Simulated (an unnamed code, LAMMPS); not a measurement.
# Glassy B2O3 (100 atoms) in motion, part 3 of 3

Wanted: a short trajectory of glassy B2O3 (100 atoms) with its pair distributions.

unnamed code; Kohn-Sham DFT, PBE, PAW (set soft_2), plane waves.

The cell: 40 B and 60 O. The quench rate of 100 K/ps is many orders above laboratory rates. The starting topology of bonds comes from the classical model. The Brillouin zone is sampled at Γ only, in a cell whose shortest periodic width is 10 Å.

So far, density (g/cm³): step 5 (local order late in the run) 2.04.

### Step 6. Single point at the last frame

The last frame is solved once more, with the analyses that the dynamics left out.

The input, input.yaml:

```yaml
crystal:
  lattice:
    - [10.42109, 0.0, 0.0]
    - [0.0, 10.42109, 0.0]
    - [0.0, 0.0, 10.42109]
  atoms:
    - { symbol: B, position: [0.58044, 0.41302, 0.64981] }
    - { symbol: B, position: [0.3994, 0.39568, 0.78307] }
    - { symbol: B, position: [0.30984, 0.8839, 0.78497] }
    - { symbol: B, position: [0.27905, 0.62135, 0.80625] }
    - { symbol: B, position: [0.01725, 0.32217, 0.6211] }
    - { symbol: B, position: [0.36164, 0.84829, 0.06876] }
    - { symbol: B, position: [0.5746, 0.45662, 0.18958] }
    - { symbol: B, position: [0.77277, 0.3275, 0.52251] }
    - { symbol: B, position: [0.48669, 0.63078, 0.63418] }
    - { symbol: B, position: [0.98654, 0.98291, 0.23481] }
    - { symbol: B, position: [0.07738, 0.56807, 0.16816] }
    - { symbol: B, position: [0.56213, 0.74769, 0.83708] }
    - { symbol: B, position: [0.74271, 0.46691, 0.34953] }
    - { symbol: B, position: [0.25736, 0.24727, 0.58924] }
    - { symbol: B, position: [0.05488, 0.53952, 0.7238] }
    - { symbol: B, position: [0.81895, 0.79728, 0.06562] }
    - { symbol: B, position: [0.99193, 0.19795, 0.10099] }
    - { symbol: B, position: [0.49323, 0.64254, 0.03461] }
    - { symbol: B, position: [0.90297, 0.98464, 0.47453] }
    - { symbol: B, position: [0.79898, 0.68356, 0.45456] }
    - { symbol: B, position: [0.54112, 0.96932, 0.93556] }
    - { symbol: B, position: [0.11497, 0.03733, 0.85332] }
    - { symbol: B, position: [0.36921, 0.37058, 0.4259] }
    - { symbol: B, position: [0.29701, 0.73354, 0.48528] }
    - { symbol: B, position: [0.69443, 0.04038, 0.62867] }
    - { symbol: B, position: [0.43622, 0.04793, 0.63458] }
    - { symbol: B, position: [0.51931, 0.01159, 0.31108] }
    - { symbol: B, position: [0.27748, 0.06595, 0.32782] }
    - { symbol: B, position: [0.21869, 0.21842, 0.13876] }
    - { symbol: B, position: [0.88092, 0.73013, 0.67588] }
    - { symbol: B, position: [0.82277, 0.32695, 0.95758] }
    - { symbol: B, position: [0.2449, 0.23655, 0.91771] }
    - { symbol: B, position: [0.69056, 0.82697, 0.27014] }
    - { symbol: B, position: [0.90901, 0.90038, 0.86324] }
    - { symbol: B, position: [0.69032, 0.15202, 0.84527] }
    - { symbol: B, position: [0.24482, 0.55639, 0.3365] }
    - { symbol: B, position: [0.53987, 0.243, 0.29145] }
    - { symbol: B, position: [0.12872, 0.80688, 0.13691] }
    - { symbol: B, position: [0.88028, 0.55059, 0.04011] }
    - { symbol: B, position: [0.13365, 0.9316, 0.48042] }
    - { symbol: O, position: [0.13182, 0.52179, 0.27442] }
    - { symbol: O, position: [0.30159, 0.21256, 0.03771] }
    - { symbol: O, position: [0.73702, 0.33828, 0.38813] }
    - { symbol: O, position: [0.34824, 0.14815, 0.60756] }
    - { symbol: O, position: [0.82406, 0.46223, 0.95406] }
    - { symbol: O, position: [0.03423, 0.41085, 0.71231] }
    - { symbol: O, position: [0.59186, 0.88204, 0.85609] }
    - { symbol: O, position: [0.39119, 0.00864, 0.3509] }
    - { symbol: O, position: [0.82231, 0.54901, 0.4297] }
    - { symbol: O, position: [0.81965, 0.74714, 0.56243] }
    - { symbol: O, position: [0.50681, 0.53104, 0.09928] }
    - { symbol: O, position: [0.32041, 0.74467, 0.80446] }
    - { symbol: O, position: [0.12064, 0.67875, 0.09135] }
    - { symbol: O, position: [0.34165, 0.47272, 0.35264] }
    - { symbol: O, position: [0.12064, 0.23563, 0.59632] }
    - { symbol: O, position: [0.43775, 0.94637, 0.00579] }
    - { symbol: O, position: [0.60187, 0.08992, 0.92475] }
    - { symbol: O, position: [0.53711, 0.33622, 0.19909] }
    - { symbol: O, position: [0.74353, 0.08242, 0.74759] }
    - { symbol: O, position: [0.5839, 0.12175, 0.26774] }
    - { symbol: O, position: [0.6789, 0.5216, 0.25145] }
    - { symbol: O, position: [0.56316, 0.66258, 0.93343] }
    - { symbol: O, position: [0.87985, 0.24174, 0.04086] }
    - { symbol: O, position: [0.57827, 0.89673, 0.30351] }
    - { symbol: O, position: [0.56918, 0.71241, 0.7116] }
    - { symbol: O, position: [0.51168, 0.35058, 0.7476] }
    - { symbol: O, position: [0.22601, 0.83874, 0.53101] }
    - { symbol: O, position: [0.67803, 0.33522, 0.60581] }
    - { symbol: O, position: [0.16512, 0.02414, 0.37935] }
    - { symbol: O, position: [0.88311, 0.79863, 0.78443] }
    - { symbol: O, position: [0.85549, 0.89894, 0.9857] }
    - { symbol: O, position: [0.98779, 0.00506, 0.83408] }
    - { symbol: O, position: [0.89737, 0.30062, 0.55498] }
    - { symbol: O, position: [0.91067, 0.98677, 0.34251] }
    - { symbol: O, position: [0.02307, 0.86169, 0.18951] }
    - { symbol: O, position: [0.27365, 0.17242, 0.25129] }
    - { symbol: O, position: [0.55647, 0.04162, 0.59444] }
    - { symbol: O, position: [0.40539, 0.72659, 0.08758] }
    [... 16 atom lines left out ...]
    - { symbol: O, position: [0.37765, 0.52904, 0.76956] }
    - { symbol: O, position: [0.15576, 0.57268, 0.80916] }
    - { symbol: O, position: [0.46736, 0.28947, 0.39625] }
    - { symbol: O, position: [0.71565, 0.82824, 0.14437] }
    - { symbol: O, position: [0.39426, 0.6914, 0.56109] }
    - { symbol: O, position: [0.96704, 0.51135, 0.13148] }
kpoints:
  mp_grid: { grid: [1, 1, 1] }
hamiltonian:
  xc: pbe
scf:
  occupations: { method: fixed }
output:
  forces: true
  stress: true
  populations: true
  dos:
    method: { smearing: { sigma: 0.08 } }
    de: 0.1
    projected: { site_lists: { B: [B], O: [O] } }
  eigenvalues: true
  write_density: true
  write_potential: true
  volumetric_format: npy
```

Launch:

```console
dft run input.yaml --threads 4 --pin off --max-ram 8192MiB --backend cpu --events-out ev --progress --plain --runs-dir out
```

Numbers of over 12 decimals in the logs are rounded to 6 here.

The log of the run:

```text
[...]
Crystal: 100 atoms, lattice volume = 1131.721 Å³
Basis set: ecut = 420 eV, 22119 PW (Γ), exchange–correlation on 144×144×144 points (8 copies of the dense FFT grid, shifted against one another)
Bands: 340, of which v1, the nominal top of the filled ones, is band 240 counted from 1 (239 counted from 0)
Symmetry: 1 space group operations
[...]
k-points: 1
[...]
SCF iter   1: F=—  HF=-40358.860249 eV  |F-HF|=—  |Δ(HF+E_count)|=         —  Δρ=3.91e-3  dr2=1.45e-1  ethr=1.77e-3  ⟨swp⟩=5.0  Hψ=1183  notcnv=0  defer=96
[...]
SCF iter   9: F=-40358.874064 eV  HF=-40358.874064 eV  |F-HF|=1.34e-8  |Δ(HF+E_count)|=   6.18e-8  Δρ=9.94e-7  dr2=1.20e-8  ethr=2.08e-11  ⟨swp⟩=24.0  Hψ=3113  notcnv=0
SCF 1 converged in 9 iterations: F = -40358.874064 eV  dr2 = 1.20e-8
[...]
SCF converged after 9 iterations
Free energy (F): -40358.874064 eV
[...]
Internal energy: -40358.874064 eV  (E = F + TS)
E sigma→0 (E₀):  -40358.874064 eV
Fermi energy:    1.454123 eV
[...]
--- Forces (eV/Å), atoms counted from 1 ---
  atom   1  B      1.16813994    -3.65736091     0.55758965
  atom   2  B     -2.69287411     0.93667432     1.94060584
  atom   3  B     -0.75135647    -0.99962818    -1.13596703
  atom   4  B     -0.43883287    -0.98974878    -1.63090975
  atom   5  B     -0.80046729    -2.29385146    -1.82365385
  atom   6  B      0.42869851     0.56732450    -0.48182507
  atom   7  B     -0.08272771     2.63365224    -1.74843254
  atom   8  B      1.28425619     0.28492463    -1.46891227
  atom   9  B      1.71658585     0.54293452     0.09679971
  atom  10  B     -0.63996311    -0.55120958    -0.28629637
  atom  11  B     -0.48164680     2.39209089    -1.56878454
  atom  12  B      1.29261750     2.63167113    -1.40255872
  atom  13  B      1.63811258     0.37763580     1.99074550
  atom  14  B     -0.93491414    -2.21697458     0.35353010
[...]
atom  99  O      0.50727518    -0.94780797     0.04637172
  atom 100  O     -0.43334074    -0.56023063    -0.58101719
  max |Σ_I F_I| component: 3.56e-5 eV/Å
--- Stress (GPa, compression-positive) ---
       -4.096412       0.497987      -0.968530
        0.497990      -2.634189       0.329660
       -0.968540       0.329666       1.796009
  P = ⅓ Tr σ = -1.6449 GPa (-16.449 kbar)
--- Band table (eV) ---
[...]
--- Löwdin populations: 100 sites ---
  site symbol       q [e]
     0      B      2.3254
     1      B      2.3309
     2      B      2.3446
[...]
99      O      6.3718
  spilling = 0.009351 (of n_electrons = 480.000000)
```

Elapsed: 13 s, on 4 threads of Arm Neoverse V2, shared host; peak memory 1.3 GiB; 50 s of CPU time.

Read from the output:

| Quantity | Value |
| --- | --- |
| free energy | -40358.8741 eV |
| free energy per atom | -403.5887 eV/atom |
| SCF cycles | 9 |
| pressure | -1.645 GPa |
| r.m.s. force component | 1.197 eV/Å |
| longest force | 4.395 eV/Å |
| Fermi energy | 1.454 eV |
| gap (highest filled to lowest empty level) | 4.971 eV |
| spilling of the projection | 0.009351 |

Length of the force by element:

| element | coordination | atoms | mean length of the force (eV/Å) | spread | least | most |
| --- | --- | --- | --- | --- | --- | --- |
| B | all | 40 | 2.04 | 0.955 | 0.175 | 3.88 |
| O | all | 60 | 1.71 | 0.934 | 0.316 | 4.39 |

Löwdin charges by element (they lack the spilled electrons, 0.045 e an atom on average):

| element | coordination | atoms | mean charge (e) | spread | least | most |
| --- | --- | --- | --- | --- | --- | --- |
| B | all | 40 | 0.677 | 0.0157 | 0.641 | 0.719 |
| O | all | 60 | -0.377 | 0.0202 | -0.443 | -0.335 |

States in the cell by windows of 1 eV, zero at the Fermi level; the larger projections on atomic orbitals stand beside the total:

| from (eV) | to (eV) | total | O p | B p | O s |
| --- | --- | --- | --- | --- | --- |
| -18 | -17 | 21.0 | 0.3 | 5.4 | 14.8 |
| -17 | -10 | 0.0 | 0.0 | 0.0 | 0.0 |
| -10 | -9 | 19.4 | 14.1 | 1.2 | 0.2 |
| -9 | -8 | 22.4 | 15.8 | 2.7 | 0.3 |
| -8 | -7 | 33.0 | 22.6 | 7.4 | 0.4 |
| -7 | -6 | 35.0 | 23.8 | 9.4 | 0.3 |
| -6 | -5 | 15.2 | 10.3 | 4.3 | 0.2 |
| -5 | -4 | 24.8 | 17.1 | 6.4 | 0.8 |
| -4 | -3 | 40.0 | 30.6 | 7.4 | 1.6 |
| -3 | -2 | 49.2 | 42.3 | 4.6 | 1.8 |
| -2 | -1 | 73.8 | 69.4 | 2.3 | 1.3 |
| -1 | 0 | 45.4 | 43.8 | 0.7 | 0.5 |
| 0 | 1 | 1.7 | 1.6 | 0.0 | 0.0 |
| 1 | 4 | 0.0 | 0.0 | 0.0 | 0.0 |
| 4 | 5 | 0.8 | 0.1 | 0.5 | 0.0 |

The curve was stored every 0.10 eV, coarse against its broadening of 0.08 eV, so these counts are rough.

With fixed occupations the program's Fermi level is the highest filled level; weight inside the gap is the broadening of levels at its edges.

Between -21 and -18 eV lie 99 more states.

The levels nearest the highest filled one (over half full), pooled over k-points and spins:

| level less the highest filled one (eV) | occupation |
| --- | --- |
| -0.356 | 2 |
| -0.291 | 2 |
| -0.250 | 2 |
| -0.190 | 2 |
| -0.138 | 2 |
| 0 | 2 |
| 4.97 | 0 |
| 5.36 | 0 |
| 5.39 | 0 |
| 5.51 | 0 |
| 5.81 | 0 |
| 5.86 | 0 |

Valence density in the bc plane at fractional x = 0.556, with atoms of B and O within 0.2 Å of it. It is the smooth field of the valence electrons, not physical close to the nuclei.

Ten steps, logarithmic in the rise over the least value, from '_' (0.0 e/Å³) to '@' (6.9 e/Å³), each cell a mean:
```
++++****==::__________________..::++%%@@%%++::..::--======
++##%%##++--..__________________::**@@@@@@**==--==++**++==
++******==::..__________________::==##%%##**++++**%%%%**++
----==--::..____..::::::..______..::--++++====**##%%%%**==
..........____..--++++==--..______..::==++++++++++****==::
______________::==##%%##==::..____..--**##%%**==----::::..
........______::==**####++--::....::==##@@@@##==....____..
======::..____..::==++**++++====----++##%%%%**--..____..::
##%%##++::______..--====++**##%%**++==++++++--..______::==
@@@@@@**::______..::----++##@@@@%%++----::::..________::**
##%%##++::________....::--**%%@@##==::....____________::==
======::..________........--++++==::..________________..::
......______....::....____....::..______________________..
....________..------::..__________________________........
::::::::::::::====--::..______________________..::======--
====++++++========--::..______________________::++##%%##++
++++##%%%%**++======--::::........__________..--**@@@@%%**
==++##@@%%##++++******++==----::..__________..::++##%%##++
::==**####++==++##@@@@##++====--::..__________..::======--
....::----::::==##@@@@##++==++++==::..__________..........
______..____..::==****++==++**##**==::....________________
________________..::::::::==**####++--::....______________
......__________________..--++****++==----::..______......
--------::..______________..::----==++**++--..____..::----
```
Columns run along b (10.4 Å), rows up along c (10.4 Å). Atoms in or near the plane, at fractional coordinates: B at (0.46, 0.19), B at (0.75, 0.84), B at (0.97, 0.94), B at (0.24, 0.29), O at (0.34, 0.20), O at (0.66, 0.93), O at (0.71, 0.71), O at (0.04, 0.59), O at (0.52, 0.59).

Electrostatic potential energy in the bc plane at fractional x = 0.556, with atoms of B and O within 0.2 Å of it. With pseudopotentials it is smooth inside the atoms' cores, unlike the true potential.

Ten even steps from '0' (-44 eV) to '9' (10 eV), each cell a mean:
```
37679999999999999821389998721
14348999999999999710168887500
57568999999999999952233663333
89999999999999999997300341268
99999999987899999998511576799
99999999953589999997336899999
99999999963467899983004999999
88899999986214788874126999999
42489999986002335767789999998
10179999997543002777899999997
42489999999886214888999999998
98999999999999889999999999999
99999999999999999999999999999
99999999999999999999999999999
78899988899999999999999999998
24788754689999999999999984355
02423400278999999999999961023
55301420356876789999999984356
88755776410320279999999999998
99999998511310168999999999999
99999999976754456999999999999
99999999999988634888899999999
99999999999999877766899999999
89999999999999999765789999877
```
Columns run along b (10.4 Å; values clipped at the 3rd and 97th percentile), rows up along c (10.4 Å). Atoms in or near the plane, at fractional coordinates: B at (0.46, 0.19), B at (0.75, 0.84), B at (0.97, 0.94), B at (0.24, 0.29), O at (0.34, 0.20), O at (0.66, 0.93), O at (0.71, 0.71), O at (0.04, 0.59), O at (0.52, 0.59).

Mean Löwdin charges: B +0.68, O -0.38 e (they miss 0.94 % of the electrons, so they add up to more than the cell's charge). The largest share in the top eV of filled states is O p (97 % of the projected weight), and in the lowest eV of empty states B p (73 % of the projected weight).

Local excerpt of 13 atoms (numbers count through the whole input) about O53, whose charge lies farthest from its element's mean; x, y, z are measured from there.

| atom | x | y | z | distance (Å) | bonds | Löwdin charge (e) | Fx | Fy | Fz (eV/Å) |
| --- | --- | --- | --- | --- | --- | --- | --- | --- | --- |
| O53 | 0.00 | 0.00 | 0.00 | 0.00 | 2 | -0.44 | -0.13 | -0.55 | 2.00 |
| B38 | 0.08 | 1.34 | 0.47 | 1.42 | 3 | 0.66 | 0.42 | -1.76 | -0.79 |
| B11 | -0.45 | -1.15 | 0.80 | 1.47 | 3 | 0.68 | -0.48 | 2.39 | -1.57 |
| O75 | -1.02 | 1.91 | 1.02 | 2.39 | 2 | -0.38 | -0.02 | -0.26 | 0.95 |
| O100 | -1.60 | -1.74 | 0.42 | 2.40 | 2 | -0.37 | -0.43 | -0.56 | -0.58 |
| O79 | 1.23 | 2.05 | 0.28 | 2.41 | 2 | -0.39 | 1.35 | 1.09 | -0.56 |
| O41 | 0.12 | -1.64 | 1.91 | 2.52 | 2 | -0.36 | 1.57 | -0.28 | 0.75 |
| B39 | -2.50 | -1.34 | -0.53 | 2.89 | 3 | 0.68 | -0.48 | -0.91 | -0.13 |
| O78 | 2.97 | 0.50 | -0.04 | 3.01 | 2 | -0.38 | -0.33 | 0.38 | -0.16 |
| O88 | -2.96 | -0.08 | -0.54 | 3.01 | 2 | -0.33 | 0.45 | 0.43 | -0.43 |
| B6 | 2.51 | 1.77 | -0.24 | 3.08 | 3 | 0.68 | 0.43 | 0.57 | -0.48 |
| B36 | 1.29 | -1.28 | 2.55 | 3.13 | 3 | 0.72 | -0.65 | 0.33 | -0.55 |
| O96 | 0.37 | -1.11 | -2.94 | 3.16 | 2 | -0.39 | -0.24 | 0.82 | -0.75 |

The column of bonds counts only the pairs O-B within 1.82 Å; other neighbours, such as metal atoms beside each other in a compound, aren't counted, and periodic images can show an atom twice.

### Step 7. Outcome

| Item | Value |
| --- | --- |
| mean temperature, second half | 578.3 K |
| temperature swing, second half | 33.88 K |
| free energy per atom | -403.5887 eV/atom |
| pressure | -1.645 GPa |
| r.m.s. force component | 1.197 eV/Å |
| gap (highest filled to lowest empty level) | 4.971 eV |
| wall time of the 3 DFT runs | 34 min |

In words: Over the second half of 374 fs the temperature averages 578 K with swings of 34 K r.m.s. The run spans 0.37 ps, too short for its means to be equilibrium values. With the cutoffs above, all B atoms have 3 and all O atoms have 2 bonded neighbours. 100 % of the oxygens bridge two formers (B) and 0 % are non-bridging. The highest filled and lowest empty levels differ by 4.97 eV (at Γ alone); a semilocal functional tends to put such gaps too low. In a disordered cell it changes from sample to sample, and tail or defect levels can set it.

What to keep in mind: The network of bonds at the start is that of the classical potential that made the cell; DFT moved the atoms only locally, and no bond changed. The stress is far from hydrostatic: its diagonal is -4.1, -2.6, 1.8 GPa, compression counted positive. The pressure of -1.6 GPa is that of one thermal frame at a volume set beforehand, without the kinetic term.

Calculation beside experiment:

| quantity | measured | this cell | difference | method of the measurement |
| --- | --- | --- | --- | --- |
| nearest B–O distance | 1.35 Å | 1.39 Å | +2.6 % | in situ X-ray diffraction |

The cell differs from the measured distances by up to 2.6 %. Distances of this cell are positions of the first main peak of g(r), or bond means where the peak is narrow; means over all bonds within a cutoff lie farther out for broad shells. The network comes from the model that made the cell; DFT moved the atoms only locally, and no bond changed.

[Logs are printed without paths, hosts, clocks, repeated set-up lines and the standing remarks that a program may print on its own settings, such as how far it seeks lower states.]

[Hosts, paths, dates, database ids (printed as entryN), source tags and the programs' standing remarks are cut or masked in the printed files.]
